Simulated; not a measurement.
# Dielectric response of CaF2 (110) films, part 4 of 4

Wanted: ε of fluorite CaF2 (110) by finite fields on slabs, and the band edges against the vacuum where run.

Plane-wave DFT, PBEsol, built-in PAW.

So far, gap on the k-mesh (eV): step 2 (relaxing the slab, 12 atoms, units 4) 5.89; step 11 (single point, 18 atoms, units 6, field -0.1 V/Å) 5.33; step 13 (relaxation, 27 atoms, units 9) 5.86; step 14 (single point, 27 atoms, units 9, field 0.1 V/Å) 5.07; step 15 (single point, 27 atoms, units 9, field -0.1 V/Å) 5.07.

## 17. Relaxing in the field, 27 atoms, units 9, field 0.05 V/Å

This step: plane-wave DFT, PBEsol, built-in PAW.

The same pair of relaxations in the field for this thickness.

input.yaml reads:

```yaml
crystal:
  lattice:
    - [3.86080303, 0.0, 0.0]
    - [0.0, 5.46, 0.0]
    - [0.0, 0.0, 33.4432121011]
  atoms:
    - { symbol: Ca, position: [0.5, 0.5, 0.2773714782] }
    - { symbol: F, position: [0.0, 0.7358242626, 0.2721329288] }
    - { symbol: F, position: [0.0, 0.2641757374, 0.2721329288] }
    - { symbol: Ca, position: [0.0, 0.0, 0.3265051446] }
    - { symbol: F, position: [0.5, 0.2478070833, 0.3298257573] }
    - { symbol: F, position: [0.5, 0.7521929167, 0.3298257573] }
    - { symbol: Ca, position: [0.5, 0.5, 0.3870751152] }
    - { symbol: F, position: [0.0, 0.7492108781, 0.3857985849] }
    - { symbol: F, position: [0.0, 0.2507891219, 0.3857985849] }
    - { symbol: Ca, position: [0.0, 0.0, 0.442681951] }
    - { symbol: F, position: [0.5, 0.2489973778, 0.4431689539] }
    - { symbol: F, position: [0.5, 0.7510026222, 0.4431689539] }
    - { symbol: Ca, position: [0.5, 0.5, 0.4999999997] }
    - { symbol: F, position: [0.0, 0.7492409976, 0.5000000001] }
    - { symbol: F, position: [0.0, 0.2507590024, 0.5000000001] }
    - { symbol: Ca, position: [0.0, 0.0, 0.5573180485] }
    - { symbol: F, position: [0.5, 0.248997377, 0.5568310457] }
    - { symbol: F, position: [0.5, 0.751002623, 0.5568310457] }
    - { symbol: Ca, position: [0.5, 0.5, 0.6129248839] }
    - { symbol: F, position: [0.0, 0.7492108827, 0.6142014153] }
    - { symbol: F, position: [0.0, 0.2507891173, 0.6142014153] }
    - { symbol: Ca, position: [0.0, 0.0, 0.6734948543] }
    - { symbol: F, position: [0.5, 0.2478070808, 0.6701742442] }
    - { symbol: F, position: [0.5, 0.7521929192, 0.6701742442] }
    - { symbol: Ca, position: [0.5, 0.5, 0.7226285216] }
    - { symbol: F, position: [0.0, 0.7358242626, 0.7278670712] }
    - { symbol: F, position: [0.0, 0.2641757374, 0.7278670712] }
kpoints:
  mp_grid: { grid: [8, 6, 1] }
hamiltonian:
  xc: pbesol
scf:
  occupations: { method: fixed }
  convergence: { dr2_threshold: 1.0e-10 }
efield:
  axis: 3
  dipole_correction: true
  ramp_position: 0.97
  ramp_width: 0.06
  amplitude: 0.05
relax:
  f_tol: 0.0006
  max_steps: 70
output:
  write_potential: true
  write_density: true
  volumetric_format: npy
```

Launch:

```console
dft run input.yaml --threads 4 --pin off --max-ram 12288MiB --backend cpu --events-out ev --progress --plain --runs-dir out
```

Numbers of over 12 decimals in the logs are rounded to 6 here.

The log of the run:

```text
[...]
Crystal: 27 atoms, lattice volume = 704.982 Å³
Basis set: ecut = 420 eV, 13813 PW (Γ), exchange–correlation on 54×80×450 points (8 copies of the dense FFT grid, shifted against one another)
Bands: 135, of which v1, the nominal top of the filled ones, is band 108 counted from 1 (107 counted from 0)
Symmetry: 4 space group operations
k-points: 20 of 48
[...]
- { symbol: Ca, position: [0, 0, 0.557386] }
[...]
- { symbol: Ca, position: [0.5, 0.5, 0.613004] }
[...]
- { symbol: Ca, position: [0, 0, 0.673558] }
    - { symbol: F, position: [0.5, 0.247881, 0.670166] }
    - { symbol: F, position: [0.5, 0.752119, 0.670166] }
    - { symbol: Ca, position: [0.5, 0.5, 0.722716] }
    - { symbol: F, position: [0, 0.735789, 0.727799] }
    - { symbol: F, position: [0, 0.264211, 0.727799] }
[key lines of the parts left out:]
SCF converged after 4 iterations
Free energy (F): -30606.261874 eV
Fermi energy:    -1.266274 eV
Dipole field:    D = 0.023278 V/Å  (p = 0.090692 e·Å, saw-weighted, corrected)
```

Run time: 3.7 min. Hardware: 4 threads of Arm Neoverse V2, shared host; peak memory 2.5 GiB; 15 min of CPU time.

No atom moved by 0.005 Å in the relaxation.

The relaxation took 5 steps and lowered the energy by 8.1e-4 eV; the largest force on the free atoms ends at 3.5e-4 eV/Å.

The dipole is 0.0907 e·Å, and the gap on the mesh 5.727 eV.

## 18. Field on, atoms free, 27 atoms, units 9, field -0.05 V/Å

The opposite sign, again from the field-free geometry; the difference of the two cancels what relaxes without a field.

Edit input.yaml of step 17 so:

```diff
@@ -45,3 +45,3 @@
   ramp_width: 0.06
-  amplitude: 0.05
+  amplitude: -0.05
 relax:
```

The log of the run:

```text
[...]
Crystal: 27 atoms, lattice volume = 704.982 Å³
Basis set: ecut = 420 eV, 13813 PW (Γ), exchange–correlation on 54×80×450 points (8 copies of the dense FFT grid, shifted against one another)
Bands: 135, of which v1, the nominal top of the filled ones, is band 108 counted from 1 (107 counted from 0)
Symmetry: 4 space group operations
k-points: 20 of 48
[...]
- { symbol: Ca, position: [0, 0, 0.557252] }
[...]
- { symbol: Ca, position: [0.5, 0.5, 0.612858] }
[...]
- { symbol: Ca, position: [0, 0, 0.673433] }
    - { symbol: F, position: [0.5, 0.247744, 0.670189] }
    - { symbol: F, position: [0.5, 0.752256, 0.670189] }
    - { symbol: Ca, position: [0.5, 0.5, 0.722549] }
    - { symbol: F, position: [0, 0.735849, 0.727938] }
    - { symbol: F, position: [0, 0.264151, 0.727938] }
[key lines of the parts left out:]
SCF converged after 4 iterations
Free energy (F): -30606.261874 eV
Fermi energy:    -1.266273 eV
Dipole field:    D = -0.023278 V/Å  (p = -0.090692 e·Å, saw-weighted, corrected)
```

Elapsed: 3.6 min, on 4 threads; peak memory 2.5 GiB; 14 min of CPU time.

Hardly anything moved in the relaxation; the energy changed by under 0.2 meV an atom.

The relaxation took 5 steps and lowered the energy by 8.1e-4 eV; the largest force on the free atoms ends at 3.5e-4 eV/Å.

The dipole is -0.0907 e·Å, and the gap on the mesh 5.727 eV.

## 19. Response with the atoms relaxed, 27 atoms, units 9

This step: plane-wave DFT, PBEsol, built-in PAW; response to a field along the normal, atoms relaxed.

Numbers from this step:

| Quantity | Value |
| --- | --- |
| equivalent conductor thickness p/(ε₀AE) | 15.57 Å |
| inner field over outer field | 0.1284 |
| local ε in the middle | 7.788 |

Local field over the applied field, running mean. From the potentials at -0.05 and 0.05 V/Å; running mean over 1.93 Å, taken twice. Local field over applied field against z:

| z (Å) | local field over applied field |
| --- | --- |
| 4.5 | 1.000 |
| 5.0 | 0.999 |
| 5.5 | 0.997 |
| 6.0 | 0.990 |
| 6.5 | 0.962 |
| 7.0 | 0.876 |
| 7.5 | 0.765 |
| 8.0 | 0.578 |
| 8.5 | 0.368 |
| 9.0 | 0.216 |
| 9.5 | 0.0371 |
| 10.0 | 0.00137 |
| 10.5 | 0.0300 |
| 11.0 | 0.0712 |
| 11.5 | 0.173 |
| 12.0 | 0.181 |
| 12.5 | 0.166 |
| 13.0 | 0.136 |
| 13.5 | 0.0979 |
| 14.0 | 0.107 |
| 14.5 | 0.111 |
| 15.0 | 0.124 |
| 15.5 | 0.136 |
| 16.0 | 0.128 |
| 16.5 | 0.129 |
| 17.0 | 0.129 |
| 17.5 | 0.128 |
| 18.0 | 0.136 |
| 18.5 | 0.122 |
| 19.0 | 0.110 |
| 19.5 | 0.105 |
| 20.0 | 0.101 |
| 20.5 | 0.141 |
| 21.0 | 0.167 |
| 21.5 | 0.185 |
| 22.0 | 0.164 |
| 22.5 | 0.0622 |
| 23.0 | 0.0304 |
| 23.5 | -0.00450 |
| 24.0 | 0.0553 |
| 24.5 | 0.237 |
| 25.0 | 0.386 |
| 25.5 | 0.605 |
| 26.0 | 0.781 |
| 26.5 | 0.886 |
| 27.0 | 0.968 |
| 27.5 | 0.991 |
| 28.0 | 0.997 |
| 28.5 | 0.999 |
| 29.0 | 1.000 |

The induced dipole is that of a conductor 15.57 Å thick.

## 20. Electronic ε from the series

This step: plane-wave DFT, PBEsol, built-in PAW; permittivity from the thickness series, atoms held.

Each added layer adds t(1 − 1/ε) to the dipole term, so the slope against thickness gives ε without a choice of where the film ends.

Numbers from this step:

```yaml
slope: 0.5704
intercept_of_the_fit: 1.293 Å
eps_of_the_interior: 2.328
```

Equivalent conductor thickness against distance between the outer atoms:

| distance between the outer atoms (Å) | equivalent conductor thickness (Å) |
| --- | --- |
| 5.73 | 4.56 |
| 9.53 | 6.73 |
| 15.24 | 9.99 |

By hand, from the thinnest and the thickest film: slope = (9.986 − 4.558) / (15.241 − 5.728) = 0.571, so ε = 1/(1 − 0.571) = 2.33.

## 21. Static ε from the series

This step: plane-wave DFT, PBEsol, built-in PAW; permittivity from the thickness series, atoms relaxed.

The same fit for the relaxed films. The nearer its slope lies to 1, the more ε hangs on small errors.

This step gave:

```yaml
slope: 0.8862
intercept_of_the_fit: 2.063 Å
eps_of_the_interior: 8.790
```

The equivalent conductor thickness by distance between the outer atoms:

| distance between the outer atoms (Å) | equivalent conductor thickness (Å) |
| --- | --- |
| 5.73 | 7.14 |
| 15.24 | 15.6 |

By hand, from the thinnest and the thickest film: slope = (15.570 − 7.139) / (15.241 − 5.728) = 0.886, so ε = 1/(1 − 0.886) = 8.79. One nm of such a film has the capacitance of 3.9/8.79 = 0.44 nm of SiO₂ (its equivalent oxide thickness).

## 22. Varying the input

This step: plane-wave DFT, PBEsol, built-in PAW.

System of this step: CaF2 (110), 4 units. The cell holds 12 atoms: 4 Ca and 8 F. Its edges and angles: a = 3.861 Å, b = 5.460 Å, c = 23.791 Å, α = 90.0°, β = 90.0°, γ = 90.0°. It derives from CaF2 (fluorite CaF2). Vacuum lies along c.

A run with a changed input: it repeats the earlier run at 0.1 V/Å, 4 units with scf.n_extra_bands to 2 and accuracy to low.

input.yaml reads:

```yaml
crystal:
  lattice:
    - [3.86080303, 0.0, 0.0]
    - [0.0, 5.46, 0.0]
    - [0.0, 0.0, 23.7912045379]
  atoms:
    - { symbol: Ca, position: [0.5, 0.5, 0.3880521542] }
    - { symbol: F, position: [0.0, 0.7356088537, 0.3796102606] }
    - { symbol: F, position: [0.0, 0.2643911463, 0.3796102606] }
    - { symbol: Ca, position: [0.0, 0.0, 0.4547289995] }
    - { symbol: F, position: [0.5, 0.2474200059, 0.4614364298] }
    - { symbol: F, position: [0.5, 0.7525799941, 0.4614364298] }
    - { symbol: Ca, position: [0.5, 0.5, 0.5452709986] }
    - { symbol: F, position: [0.0, 0.7474200031, 0.5385635722] }
    - { symbol: F, position: [0.0, 0.2525799969, 0.5385635722] }
    - { symbol: Ca, position: [0.0, 0.0, 0.6119478451] }
    - { symbol: F, position: [0.5, 0.2356088559, 0.6203897387] }
    - { symbol: F, position: [0.5, 0.7643911441, 0.6203897387] }
kpoints:
  mp_grid: { grid: [8, 6, 1] }
hamiltonian:
  xc: pbesol
scf:
  occupations: { method: fixed }
  convergence: { dr2_threshold: 1.0e-10 }
  n_extra_bands: 2
efield:
  axis: 3
  dipole_correction: true
  ramp_position: 0.9675
  ramp_width: 0.0649
  amplitude: 0.1
output:
  write_potential: true
  write_density: true
  volumetric_format: npy
accuracy: low
```

The log of the run:

```text
[...]
Crystal: 12 atoms, lattice volume = 501.518 Å³
Basis set: ecut = 420 eV, 9829 PW (Γ)
Bands: 50, of which v1, the nominal top of the filled ones, is band 48 counted from 1 (47 counted from 0)
Symmetry: 4 space group operations
k-points: 20 of 48
[...]
SCF iter   1: F=—  HF=-13607.729522 eV  |F-HF|=—  |Δ(HF+E_count)|=         —  Δρ=5.87e-2  dr2=1.89e1  ethr=3.10e-3  p=0.097 e·Å  D=3.51e-2 V/Å  ΔV_dip=-0.83 eV  dr2_dipole=1.52e-3  V_vac-E_F(+/−)=14.01/12.69 eV  ⟨swp⟩=8.1  Hψ=4286  notcnv=0
[...]
SCF iter  12: F=-13601.879334 eV  HF=-13601.879334 eV  |F-HF|=2.15e-10  |Δ(HF+E_count)|=  8.49e-10  Δρ=1.90e-7  dr2=7.95e-11  ethr=1.00e-12  p=0.053 e·Å  D=1.92e-2 V/Å  ΔV_dip=-0.46 eV  dr2_dipole=3.38e-15  V_vac-E_F(+/−)=7.56/5.86 eV  ⟨swp⟩=5.9  Hψ=3560  notcnv=0
SCF 1 converged in 12 iterations: F = -13601.879334 eV  dr2 = 7.95e-11
[...]
SCF converged after 12 iterations
[...]
Free energy (F): -13601.879334 eV
[...]
Internal energy: -13601.879334 eV  (E = F + TS)
E sigma→0 (E₀):  -13601.879334 eV
Fermi energy:    -3.330885 eV
Dipole field:    D = 0.019160 V/Å  (p = 0.053103 e·Å, saw-weighted, corrected)
Work function:   not extracted (applied field tilts the vacuum); planar V_es + V_field profile in the machine report
[...]
--- Band table (eV; the first three rows and the last of 20) ---
  k-point 0: bands = [... 44 lower, -4.2576, -4.0549, -3.5711, -3.3309, 2.2441, 2.7849]
  k-point 1: bands = [... 44 lower, -4.2368, -4.0708, -3.7133, -3.4735, 2.3886, 2.9301]
  k-point 2: bands = [... 44 lower, -4.1908, -4.0946, -4.0438, -3.8136, 2.7800, 3.3178]
  k-point 19: bands = [... 44 lower, -4.1773, -4.1635, -4.0625, -3.9707, 4.4138, 4.4358]
```

Wall time 16 s (4 threads); peak memory 1.2 GiB; 64 s of CPU time.

| quantity | this run | earlier run | difference |
| --- | --- | --- | --- |
| dipole along the normal (e·Å) | 0.05310 | 0.05310 | -1.5e-7 |
| gap on the k-mesh (eV) | 5.575 | 5.575 | 2.3e-7 |

Nothing in the table moves by 0.01 in its unit (for the dipole 0.5 % and 5e-5 e·Å).

The change did no harm here.

## 23. A changed input: basis.xc_grid = 4

Another changed input: it repeats the earlier run at 0.1 V/Å, 4 units with basis.xc_grid to 4.

Edit input.yaml of step 22 so:

```diff
@@ -25,3 +25,2 @@
   convergence: { dr2_threshold: 1.0e-10 }
-  n_extra_bands: 2
 efield:
@@ -36,2 +35,3 @@
   volumetric_format: npy
-accuracy: low
+basis:
+  xc_grid: 4
```

The log of the run:

```text
[...]
Crystal: 12 atoms, lattice volume = 501.518 Å³
Basis set: ecut = 420 eV, 9829 PW (Γ), exchange–correlation on 108×160×640 points (64 copies of the dense FFT grid, shifted against one another)
Bands: 60, of which v1, the nominal top of the filled ones, is band 48 counted from 1 (47 counted from 0)
Symmetry: 4 space group operations
k-points: 20 of 48
[...]
SCF iter   1: F=—  HF=-13607.730820 eV  |F-HF|=—  |Δ(HF+E_count)|=         —  Δρ=5.85e-2  dr2=1.88e1  ethr=3.10e-3  p=0.097 e·Å  D=3.51e-2 V/Å  ΔV_dip=-0.83 eV  dr2_dipole=1.52e-3  V_vac-E_F(+/−)=14.01/12.69 eV  ⟨swp⟩=8.2  Hψ=4736  notcnv=0  defer=193
[...]
SCF iter  12: F=-13601.878725 eV  HF=-13601.878725 eV  |F-HF|=6.00e-11  |Δ(HF+E_count)|=   1.12e-9  Δρ=1.71e-7  dr2=6.14e-11  ethr=1.00e-12  p=0.053 e·Å  D=1.92e-2 V/Å  ΔV_dip=-0.46 eV  dr2_dipole=1.87e-15  V_vac-E_F(+/−)=7.56/5.86 eV  ⟨swp⟩=33.1  Hψ=8177  notcnv=0
SCF 1 converged in 12 iterations: F = -13601.878725 eV  dr2 = 6.14e-11
[...]
SCF converged after 12 iterations
[...]
Free energy (F): -13601.878725 eV
[...]
Internal energy: -13601.878725 eV  (E = F + TS)
E sigma→0 (E₀):  -13601.878725 eV
Fermi energy:    -3.330884 eV
Dipole field:    D = 0.019159 V/Å  (p = 0.053100 e·Å, saw-weighted, corrected)
Work function:   not extracted (applied field tilts the vacuum); planar V_es + V_field profile in the machine report
[...]
--- Band table (eV; the first three rows and the last of 20) ---
  k-point 0: bands = [... 44 lower, -4.2576, -4.0549, -3.5711, -3.3309, 2.2444, 2.7844, 3.2220, 4.0998, ... 8 higher]
  k-point 1: bands = [... 44 lower, -4.2368, -4.0708, -3.7134, -3.4735, 2.3889, 2.9295, 3.3660, 4.1935, ... 8 higher]
  k-point 2: bands = [... 44 lower, -4.1909, -4.0947, -4.0438, -3.8136, 2.7802, 3.3171, 3.7809, 4.1574, ... 8 higher]
  k-point 19: bands = [... 44 lower, -4.1774, -4.1635, -4.0626, -3.9707, 4.4137, 4.4358, 4.4438, 4.8107, ... 8 higher]
```

It took 21 s on 4 threads; peak memory 1.6 GiB.

This step gave:

```yaml
gap_on_the_k_mesh: 5.575 eV
dipole_along_the_normal: 0.05310 e·Å
```

| quantity | this run | earlier run | difference |
| --- | --- | --- | --- |
| dipole along the normal (e·Å) | 0.05310 | 0.05310 | -2.4e-6 |
| gap on the k-mesh (eV) | 5.575 | 5.575 | 2.9e-4 |

Nothing in the table moves by 0.01 in its unit (for the dipole 0.5 % and 5e-5 e·Å).

## 24. Outcome

| Quantity | Value |
| --- | --- |
| electronic ε from the thickness series | 2.33 |
| static ε from the thickness series | 8.79 |
| local electronic ε, middle of 9 units | 2.32 |

**Reading.** The films give an electronic ε of 2.33 and a static ε of 8.79. The slope of the series and the field inside the thickest film give 2.33 and 2.32, in agreement. Ions raise ε from 2.33 to 8.79. The static value rests on two thicknesses alone. The in-plane lattice constants are held at typed bulk values. Semilocal functionals tend to overestimate the electronic ε a little.

[Logs are printed without paths, hosts, clocks, repeated set-up lines and the standing remarks that a program may print on its own settings, such as how far it seeks lower states.]

[Hosts, paths, dates, database ids (printed as entryN), source tags and the programs' standing remarks are cut or masked in the printed files.]

[Maps of the electrostatic potential energy from the program leave out the sawtooth potential of an applied field or a dipole correction, so their vacuum need not be flat; planar profiles and work functions include it.]
